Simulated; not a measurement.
**Surface bands of Pb(110), 11 layers**

Which states of Pb(110), 11 layers live at the surface?

Main program and level: unnamed code; plane-wave DFT, PBE, built-in PAW, in the first sound run; inputs show where later runs differ.

### 1. The starting structure

The cell holds 11 atoms: 11 Pb. Its edges and angles: a = 4.950 Å, b = 3.500 Å, c = 35.501 Å, α = 90.0°, β = 90.0°, γ = 90.0°. Vacuum lies along c.

### 2. Relaxation

The structure is relaxed first, because levels and dipoles at a surface follow the positions of the outer atoms.

Contents of input.yaml:

```yaml
crystal:
  lattice:
    - [4.95, 0.0, 0.0]
    - [0.0, 3.5001785669, 0.0]
    - [0.0, 0.0, 35.5008928344]
  atoms:
    - { symbol: Pb, position: [0.0, 0.0, 0.2535147508] }
    - { symbol: Pb, position: [0.5, 0.5, 0.3028118006] }
    - { symbol: Pb, position: [0.0, 0.0, 0.3521088505] }
    - { symbol: Pb, position: [0.5, 0.5, 0.4014059003] }
    - { symbol: Pb, position: [0.0, 0.0, 0.4507029502] }
    - { symbol: Pb, position: [0.5, 0.5, 0.5] }
    - { symbol: Pb, position: [0.0, 0.0, 0.5492970498] }
    - { symbol: Pb, position: [0.5, 0.5, 0.5985940997] }
    - { symbol: Pb, position: [0.0, 0.0, 0.6478911495] }
    - { symbol: Pb, position: [0.5, 0.5, 0.6971881994] }
    - { symbol: Pb, position: [0.0, 0.0, 0.7464852492] }
kpoints:
  mp_grid: { grid: [8, 12, 1] }
hamiltonian:
  xc: pbe
scf:
  occupations: { method: fermi_dirac, width: 0.1 }
  convergence: { dr2_threshold: 1.0e-08 }
efield:
  axis: 3
  dipole_correction: true
  ramp_position: 0.97
  ramp_width: 0.06
relax:
  f_tol: 0.01
  max_steps: 60
  constraints: [{ sites: [3, 4, 5, 6, 7] }]
output:
  write_potential: true
  write_density: true
  volumetric_format: npy
```

Launch:

```sh
dft run input.yaml --threads 4 --pin off --max-ram 12288MiB --backend cpu --events-out ev --progress --plain --runs-dir out
```

Numbers of over 12 decimals in the logs are rounded to 6 here.

What it wrote:

```text
Engine: dft, x86_64-unknown-linux-gnu
Pseudopotentials: kind: paw
Pseudopotential: Pb, paw, valence charge 14, recommended cutoff 420 eV (normal), Pb.paw
Functional definition: PBE
  parameter kappa = 0.804
  parameter beta = 0.066725
  exchange = pbe_x(kappa = kappa, mu = beta*pi^2/3)
  correlation = pbe_c(beta = beta)
Crystal: 11 atoms, lattice volume = 615.084 Å³
Basis set: ecut = 420 eV, 12033 PW (Γ), exchange–correlation on 72×48×480 points (8 copies of the dense FFT grid, shifted against one another)
Bands: 93, of which v1, the nominal top of the filled ones, is band 77 counted from 1 (76 counted from 0)
Symmetry: 4 space group operations
k-points: 35 of 96
Non-local potential: Pb, projectors of the file, l = 0: 2, l = 1: 2, l = 2: 2, l = 3: 2
PAW form: soft (Blöchl's): semilocal exchange-correlation on the pseudo side does not see the compensation charge
PAW one-centre angular grid: Pb, 590 points (default); XC on 64 Gauss nodes
Initial density: superposition of atomic densities (neutral atoms: chi_scale 0, normalization atom), corrected by the library's trained network
Initial wavefunctions: pseudopotential atomic-orbital guess
Functional: x = pbe(κ = 0.804, μ = 0.219515), c = pbe(β = 0.066725)
SCF iter   1: F=—  HF=-130969.768885 eV  |F-HF|=—  |Δ(HF+E_count)|=         —  Δρ=8.45e-4  dr2=9.04e-2  ethr=1.77e-3  p=0.000 e·Å  D=2.30e-13 V/Å  ΔV_dip=-0.00 eV  dr2_dipole=1.43e-7  V_vac-E_F(+/−)=3.60/3.60 eV  ⟨swp⟩=8.0  Hψ=13189  notcnv=0  defer=7
efield: sawtooth ramp at fractional position 0.9700 (set: `efield.ramp_position`, or a place that a band, a saddle search or an elastic batch's reference lends), width 0.0600; the density the first Hamiltonian is built on has a dipole p = 0.000 e·Å; the dipole correction subtracts the counter field D = 2.30e-13 V/Å, which shifts the + side's vacuum level by -0.00 eV against the − side's; the planar-averaged density in the ramp window peaks in size at 1.0e-5 e/Å³
preconditioner: auto → LDOS  [metal: Δε(μ)=0.021 eV  Ē_g=15.799 eV  σ=0.100 eV  W_gap=0.05  n_scr=88 (ndim 8)  ℏωp=18.6 eV  f_vac=0.421  D(μ)=6.41/eV (n_scr^D=24)  β→1.0]
SCF iter   2: F=—  HF=-130969.769878 eV  |F-HF|=—  |Δ(HF+E_count)|=   9.93e-4  Δρ=3.46e-4  dr2=2.41e-3  ethr=5.87e-5  p=0.000 e·Å  D=7.18e-6 V/Å  ΔV_dip=-0.00 eV  dr2_dipole=1.77e-7  V_vac-E_F(+/−)=3.67/3.67 eV  ⟨swp⟩=2.5  Hψ=4930  notcnv=0  defer=35
SCF iter   3: F=—  HF=-130969.770061 eV  |F-HF|=—  |Δ(HF+E_count)|=   1.83e-4  Δρ=2.77e-4  dr2=9.07e-4  ethr=1.56e-6  p=-0.000 e·Å  D=-6.65e-7 V/Å  ΔV_dip=0.00 eV  dr2_dipole=4.73e-9  V_vac-E_F(+/−)=3.68/3.68 eV  ⟨swp⟩=2.0  Hψ=6020  notcnv=0  defer=35
SCF iter   4: F=—  HF=-130969.769867 eV  |F-HF|=—  |Δ(HF+E_count)|=   1.94e-4  Δρ=4.32e-5  dr2=2.36e-5  ethr=5.89e-7  p=0.000 e·Å  D=6.20e-7 V/Å  ΔV_dip=-0.00 eV  dr2_dipole=3.77e-10  V_vac-E_F(+/−)=3.68/3.68 eV  ⟨swp⟩=2.0  Hψ=5924  notcnv=0  defer=35
SCF iter   5: F=—  HF=-130969.769858 eV  |F-HF|=—  |Δ(HF+E_count)|=   9.09e-6  Δρ=1.16e-5  dr2=1.46e-6  ethr=1.53e-8  p=0.000 e·Å  D=1.27e-7 V/Å  ΔV_dip=-0.00 eV  dr2_dipole=2.82e-13  V_vac-E_F(+/−)=3.68/3.68 eV  ⟨swp⟩=2.0  Hψ=5926  notcnv=0  defer=35
SCF iter   6: F=—  HF=-130969.769990 eV  |F-HF|=—  |Δ(HF+E_count)|=   1.33e-4  Δρ=3.71e-6  dr2=1.55e-7  ethr=9.49e-10  p=0.000 e·Å  D=4.16e-8 V/Å  ΔV_dip=-0.00 eV  dr2_dipole=5.40e-12  V_vac-E_F(+/−)=3.68/3.68 eV  ⟨swp⟩=2.0  Hψ=5960  notcnv=0  defer=35
SCF iter   7: F=—  HF=-130969.769991 eV  |F-HF|=—  |Δ(HF+E_count)|=   4.91e-8  Δρ=7.02e-7  dr2=1.05e-8  ethr=1.00e-10  p=0.000 e·Å  D=4.11e-9 V/Å  ΔV_dip=-0.00 eV  dr2_dipole=5.14e-13  V_vac-E_F(+/−)=3.68/3.68 eV  ⟨swp⟩=3.0  Hψ=6707  notcnv=0  defer=35
SCF iter   8: F=-130969.769991 eV  HF=-130969.769991 eV  |F-HF|=4.07e-10  |Δ(HF+E_count)|=   5.86e-9  Δρ=3.27e-7  dr2=9.76e-10  ethr=6.49e-12  p=0.000 e·Å  D=1.33e-10 V/Å  ΔV_dip=-0.00 eV  dr2_dipole=1.85e-14  V_vac-E_F(+/−)=3.68/3.68 eV  ⟨swp⟩=8.6  Hψ=20831  notcnv=0
SCF 1 converged in 8 iterations: F = -130969.769991 eV  dr2 = 9.76e-10
  greatest PAW one-centre occupation: 0.979 electrons in one spin orbital (limit 2), on the Pb atom at site 0 (counted from 0), in its partial waves of l = 2
relax step   1: F+E_penalty+E_count = -130969.76999053 eV  Δ(F+E_penalty+E_count) = +0.000e0 eV  max|allowed force component| = 3.539e-1 eV/Å  Δτ_max = 0.0000 Å  (8 SCF iters, accepted)
Initial density: handed on by an earlier stage of this run
Initial wavefunctions: those handed on with the density
iter 1 solved again at ethr=5.98e-5 eV; its pass at ethr=3.10e-3 eV (dr2=9.21e-2 eV) is discarded
SCF iter   1: F=—  HF=-130969.851277 eV  |F-HF|=—  |Δ(HF+E_count)|=         —  Δρ=1.06e-3  dr2=9.07e-2  ethr=5.98e-5  p=0.000 e·Å  D=1.33e-10 V/Å  ΔV_dip=-0.00 eV  dr2_dipole=2.72e-12  V_vac-E_F(+/−)=3.70/3.70 eV  ⟨swp⟩=1.1  Hψ=12025  notcnv=0  defer=14
efield: sawtooth ramp at fractional position 0.9700 (set: `efield.ramp_position`, or a place that a band, a saddle search or an elastic batch's reference lends), width 0.0600; the density the first Hamiltonian is built on has a dipole p = 0.000 e·Å; the dipole correction subtracts the counter field D = 1.33e-10 V/Å, which shifts the + side's vacuum level by -0.00 eV against the − side's; the planar-averaged density in the ramp window peaks in size at 4.3e-7 e/Å³
preconditioner: auto → LDOS  [metal: Δε(μ)=0.009 eV  Ē_g=15.802 eV  σ=0.100 eV  W_gap=0.02  n_scr=88 (ndim 8)  ℏωp=18.6 eV  f_vac=0.420  D(μ)=6.37/eV (n_scr^D=24)  β→1.0]
SCF iter   2: F=—  HF=-130969.846896 eV  |F-HF|=—  |Δ(HF+E_count)|=   4.38e-3  Δρ=3.16e-4  dr2=2.58e-3  ethr=5.89e-5  p=-0.000 e·Å  D=-2.08e-8 V/Å  ΔV_dip=0.00 eV  dr2_dipole=3.16e-15  V_vac-E_F(+/−)=3.74/3.74 eV  ⟨swp⟩=1.2  Hψ=3199  notcnv=0  defer=14
SCF iter   3: F=—  HF=-130969.846995 eV  |F-HF|=—  |Δ(HF+E_count)|=   9.93e-5  Δρ=2.52e-4  dr2=7.22e-4  ethr=1.67e-6  p=-0.000 e·Å  D=-7.24e-8 V/Å  ΔV_dip=0.00 eV  dr2_dipole=1.37e-12  V_vac-E_F(+/−)=3.73/3.73 eV  ⟨swp⟩=2.1  Hψ=5953  notcnv=0  defer=14
SCF iter   4: F=—  HF=-130969.846831 eV  |F-HF|=—  |Δ(HF+E_count)|=   1.64e-4  Δρ=3.49e-5  dr2=9.15e-6  ethr=4.69e-7  p=-0.000 e·Å  D=-6.37e-8 V/Å  ΔV_dip=0.00 eV  dr2_dipole=6.02e-13  V_vac-E_F(+/−)=3.73/3.73 eV  ⟨swp⟩=2.0  Hψ=5792  notcnv=0  defer=14
SCF iter   5: F=—  HF=-130969.846945 eV  |F-HF|=—  |Δ(HF+E_count)|=   1.14e-4  Δρ=1.35e-5  dr2=1.68e-6  ethr=5.94e-9  p=-0.000 e·Å  D=-2.87e-8 V/Å  ΔV_dip=0.00 eV  dr2_dipole=7.25e-14  V_vac-E_F(+/−)=3.73/3.73 eV  ⟨swp⟩=2.3  Hψ=5916  notcnv=0  defer=16
[...]
SCF iter   4: F=—  HF=-130969.853912 eV  |F-HF|=—  |Δ(HF+E_count)|=   2.07e-5  Δρ=1.20e-5  dr2=1.80e-6  ethr=4.61e-8  p=-0.000 e·Å  D=-3.27e-8 V/Å  ΔV_dip=0.00 eV  dr2_dipole=1.49e-14  V_vac-E_F(+/−)=3.74/3.74 eV  ⟨swp⟩=2.0  Hψ=5869  notcnv=0  defer=59
SCF iter   5: F=—  HF=-130969.854035 eV  |F-HF|=—  |Δ(HF+E_count)|=   1.23e-4  Δρ=3.34e-6  dr2=1.16e-7  ethr=1.17e-9  p=-0.000 e·Å  D=-7.88e-9 V/Å  ΔV_dip=0.00 eV  dr2_dipole=3.77e-13  V_vac-E_F(+/−)=3.74/3.74 eV  ⟨swp⟩=2.1  Hψ=5659  notcnv=0  defer=59
SCF iter   6: F=—  HF=-130969.854035 eV  |F-HF|=—  |Δ(HF+E_count)|=   3.61e-8  Δρ=1.44e-6  dr2=3.38e-8  ethr=6.49e-12  p=-0.000 e·Å  D=-1.90e-9 V/Å  ΔV_dip=0.00 eV  dr2_dipole=2.08e-14  V_vac-E_F(+/−)=3.74/3.74 eV  ⟨swp⟩=10.2  Hψ=24072  notcnv=0
SCF iter   7: F=-130969.854035 eV  HF=-130969.854035 eV  |F-HF|=1.00e-9  |Δ(HF+E_count)|=  1.60e-10  Δρ=2.35e-7  dr2=5.18e-10  ethr=6.49e-12  p=0.000 e·Å  D=1.12e-9 V/Å  ΔV_dip=-0.00 eV  dr2_dipole=1.09e-14  V_vac-E_F(+/−)=3.74/3.74 eV  ⟨swp⟩=9.1  Hψ=21159  notcnv=0
SCF 3 converged in 7 iterations: F = -130969.854035 eV  dr2 = 5.18e-10
  greatest PAW one-centre occupation: 0.978 electrons in one spin orbital (limit 2), on the Pb atom at site 0 (counted from 0), in its partial waves of l = 2
relax step   3: F+E_penalty+E_count = -130969.85403517 eV  Δ(F+E_penalty+E_count) = -7.091e-3 eV  max|allowed force component| = 1.214e-2 eV/Å  Δτ_max = 0.0488 Å  (7 SCF iters, accepted)
SCF iter   1: F=—  HF=-130969.854133 eV  |F-HF|=—  |Δ(HF+E_count)|=         —  Δρ=1.32e-4  dr2=3.04e-4  ethr=7.52e-6  p=0.000 e·Å  D=1.12e-9 V/Å  ΔV_dip=-0.00 eV  dr2_dipole=6.36e-13  V_vac-E_F(+/−)=3.74/3.74 eV  ⟨swp⟩=3.5  Hψ=5914  notcnv=0  defer=62
efield: sawtooth ramp at fractional position 0.9700 (set: `efield.ramp_position`, or a place that a band, a saddle search or an elastic batch's reference lends), width 0.0600; the density the first Hamiltonian is built on has a dipole p = 0.000 e·Å; the dipole correction subtracts the counter field D = 1.12e-9 V/Å, which shifts the + side's vacuum level by -0.00 eV against the − side's; the planar-averaged density in the ramp window peaks in size at 6.5e-7 e/Å³
preconditioner: auto → LDOS  [metal: Δε(μ)=0.010 eV  Ē_g=15.809 eV  σ=0.100 eV  W_gap=0.02  n_scr=88 (ndim 8)  ℏωp=18.6 eV  f_vac=0.420  D(μ)=6.34/eV (n_scr^D=24)  β→1.0]
SCF iter   2: F=—  HF=-130969.854126 eV  |F-HF|=—  |Δ(HF+E_count)|=   6.98e-6  Δρ=3.74e-5  dr2=5.47e-5  ethr=1.98e-7  p=0.000 e·Å  D=5.41e-8 V/Å  ΔV_dip=-0.00 eV  dr2_dipole=6.13e-15  V_vac-E_F(+/−)=3.74/3.74 eV  ⟨swp⟩=2.1  Hψ=4459  notcnv=0  defer=62
SCF iter   3: F=—  HF=-130969.854119 eV  |F-HF|=—  |Δ(HF+E_count)|=   7.33e-6  Δρ=2.87e-5  dr2=8.95e-6  ethr=3.55e-8  p=0.000 e·Å  D=1.37e-8 V/Å  ΔV_dip=-0.00 eV  dr2_dipole=1.77e-13  V_vac-E_F(+/−)=3.74/3.74 eV  ⟨swp⟩=2.2  Hψ=5697  notcnv=0  defer=62
SCF iter   4: F=—  HF=-130969.854242 eV  |F-HF|=—  |Δ(HF+E_count)|=   1.23e-4  Δρ=5.07e-6  dr2=3.03e-7  ethr=5.81e-9  p=0.000 e·Å  D=1.08e-8 V/Å  ΔV_dip=-0.00 eV  dr2_dipole=4.19e-13  V_vac-E_F(+/−)=3.74/3.74 eV  ⟨swp⟩=2.0  Hψ=5876  notcnv=0  defer=62
SCF iter   5: F=—  HF=-130969.854242 eV  |F-HF|=—  |Δ(HF+E_count)|=   2.50e-8  Δρ=1.10e-6  dr2=1.17e-8  ethr=1.97e-10  p=0.000 e·Å  D=3.77e-9 V/Å  ΔV_dip=-0.00 eV  dr2_dipole=2.85e-14  V_vac-E_F(+/−)=3.74/3.74 eV  ⟨swp⟩=2.0  Hψ=5863  notcnv=0  defer=62
SCF iter   6: F=-130969.854242 eV  HF=-130969.854242 eV  |F-HF|=1.59e-9  |Δ(HF+E_count)|=   1.02e-8  Δρ=3.60e-7  dr2=1.34e-9  ethr=6.49e-12  p=-0.000 e·Å  D=-2.93e-10 V/Å  ΔV_dip=0.00 eV  dr2_dipole=3.25e-15  V_vac-E_F(+/−)=3.74/3.74 eV  ⟨swp⟩=9.1  Hψ=21294  notcnv=0
SCF 4 converged in 6 iterations: F = -130969.854242 eV  dr2 = 1.34e-9
relax step   4: F+E_penalty+E_count = -130969.85424211 eV  Δ(F+E_penalty+E_count) = -2.069e-4 eV  max|allowed force component| = 1.866e-3 eV/Å  Δτ_max = 0.0137 Å  (6 SCF iters, accepted)
NSCF: frozen V_eff on 35 k-points
the band table was solved once a step of the walk had ended and its energy, with any forces and stress, was formed, with the checks that follow a solve (15027 applications of the Hamiltonian). They found nothing against the state; the energy, forces and stress were not computed again (output.eigenvalues in the input reference)
WARN: The output density's exchange-correlation potential varies sharply where the density is thin. Do not read a vacuum level from v_tot or v_xc, or from such a field of the output density. On a cell that repeats whose density bears no net charge and no dipole along the vacuum's axis use v_es (v_loc + v_h of the components); under efield.dipole_correction with no amplitude use v_es + v_field, which holds any externa [...]
SCF converged after 6 iterations
Free energy (F): -130969.854242 eV
Harris-Foulkes:  -130969.854242 eV  (|F-HF|=1.59e-9)
Internal energy: -130969.649916 eV  (E = F + TS)
E sigma→0 (E₀):  -130969.752079 eV
Entropy (-TS):   -0.204326 eV (-18.575 meV/atom)
Fermi energy:    4.229231 eV
Dipole field:    D = -0.000000 V/Å  (p = -0.000000 e·Å, saw-weighted, corrected)
Work function:   Φ+ = 3.7382 eV   Φ− = 3.7382 eV
Levels:          The Fermi level and band energies are counted from a zero that moves with the ramp; work functions are not
--- Per-component energies (eV) ---
  E_band       = -1434.083123
  E_kinetic    = 3175.388353
  E_local      = -161090.378634  (includes V_loc(G=0)·N_el)
  E_nonlocal   = 3844.855703
  E_hartree    = 78886.325851
  E_xc         = -2426.463149
  E_vxc        = -1454.512012  (∫ρ·V_xc dr)
  E_paw        = -114461.083147  (= ΣΔE_a)
  E_vpaw       = -3682.080179  (= ΣTr[D̂ρ^β])
  E_aug_tail   = 0.000539  (compensation charges beyond the density's cutoff)
  E_efield     = 0.000000  (sawtooth field / dipole correction)
  E_vefield    = -0.000000  (∫n·V_field dr)
  E_ewald      = 61101.704568
  E_smearing   = -0.204326  (= −TS)
  E_closure    = 0.000000  (closes the sum)
  Σ components = -130969.854242   (vs F -130969.854242, Δ=0.00e0)
--- Forces (eV/Å), atoms counted from 1 ---
  atom   1  Pb     0.00000000     0.00000000     0.00096257
  atom   2  Pb     0.00000000     0.00000000     0.00022749
  atom   3  Pb     0.00000000     0.00000000    -0.00186643
  atom   4  Pb     0.00000000     0.00000000    -0.20137223
  atom   5  Pb     0.00000000     0.00000000    -0.09890938
  atom   6  Pb     0.00000000     0.00000000     0.00000001
  atom   7  Pb     0.00000000     0.00000000     0.09890938
  atom   8  Pb     0.00000000     0.00000000     0.20137222
  atom   9  Pb     0.00000000     0.00000000     0.00186644
  atom  10  Pb     0.00000000     0.00000000    -0.00022750
  atom  11  Pb     0.00000000     0.00000000    -0.00096257
  max |Σ_I F_I| component: 7.23e-9 eV/Å
--- Band table (eV; the first three rows and the last of 35) ---
  k-point 0: bands = [... 73 lower, 3.6412, 3.7391, 3.9272, 4.6265, 4.7517, 5.1646, 5.5927, 5.9913, ... 12 higher]
  k-point 1: bands = [... 73 lower, 3.7312, 3.7733, 3.9758, 4.6905, 4.8307, 5.1970, 5.6730, 5.6843, ... 12 higher]
  k-point 2: bands = [... 73 lower, 3.7707, 3.9961, 4.0161, 4.2676, 4.7681, 4.7877, 5.0597, 5.1087, ... 12 higher]
  k-point 34: bands = [... 73 lower, 1.5712, 2.3727, 2.3901, 2.8666, 3.2230, 3.2794, 3.9702, 4.2441, ... 12 higher]
--- Relaxed structure (4 steps of the walk, 4 accepted, 0 SCFs on fresh bases) ---
  F+E_penalty+E_count = -130969.85424211 eV   max|allowed force component| = 1.866e-3 eV/Å
  atoms:
    - { symbol: Pb, position: [0.0, 0.0, 0.253371] }
    - { symbol: Pb, position: [0.5, 0.5, 0.297064] }
    - { symbol: Pb, position: [0.0, 0.0, 0.349035] }
    - { symbol: Pb, position: [0.5, 0.5, 0.401406] }
    - { symbol: Pb, position: [0.0, 0.0, 0.450703] }
    - { symbol: Pb, position: [0.5, 0.5, 0.500000] }
    - { symbol: Pb, position: [0.0, 0.0, 0.549297] }
    - { symbol: Pb, position: [0.5, 0.5, 0.5985940997] }
    - { symbol: Pb, position: [0.0, 0.0, 0.650965] }
    - { symbol: Pb, position: [0.5, 0.5, 0.702936] }
    - { symbol: Pb, position: [0.0, 0.0, 0.746629] }
```

The job ended after 2.1 min (4 threads of Intel Xeon Platinum 8488C (Sapphire Rapids), shared host; peak memory 2.3 GiB; 8.1 min of CPU time).

The steps of the relaxation:

```tsv
step	energy less that of the first step (eV)	largest force component (eV/Å)
1	0.0000	0.3539
2	-0.0770	0.1006
3	-0.0840	0.0121
4	-0.0843	0.0019
```

Forces are held to the 4 operations that the run works with; a distortion that breaks them can't arise in this run.

The atoms that moved most (Å):

```tsv
atom	dx	dy	dz	length
Pb2	0.000	0.000	-0.204	0.204
Pb10	0.000	0.000	0.204	0.204
Pb3	0.000	0.000	-0.109	0.109
Pb9	0.000	0.000	0.109	0.109
Pb1	0.000	0.000	-0.005	0.005
Pb11	0.000	0.000	0.005	0.005
```

This step gave:

```yaml
energy_at_zero_smearing: -130969.7521 eV
work_function_upper_face: 3.738 eV
```

The relaxation took 4 steps and lowered the energy by 0.084 eV; the largest force on the free atoms ends at 0.0019 eV/Å.

The work function of the upper face is 3.74 eV.

(Part 1 of 3 ends here.)

[Logs are printed without paths, hosts, clocks, repeated set-up lines and the standing remarks that a program may print on its own settings, such as how far it seeks lower states.]

[Hosts, paths, dates, database ids (printed as entryN), source tags and the programs' standing remarks are cut or masked in the printed files.]

[Maps of the electrostatic potential energy from the program leave out the sawtooth potential of an applied field or a dipole correction, so their vacuum need not be flat; planar profiles and work functions include it.]
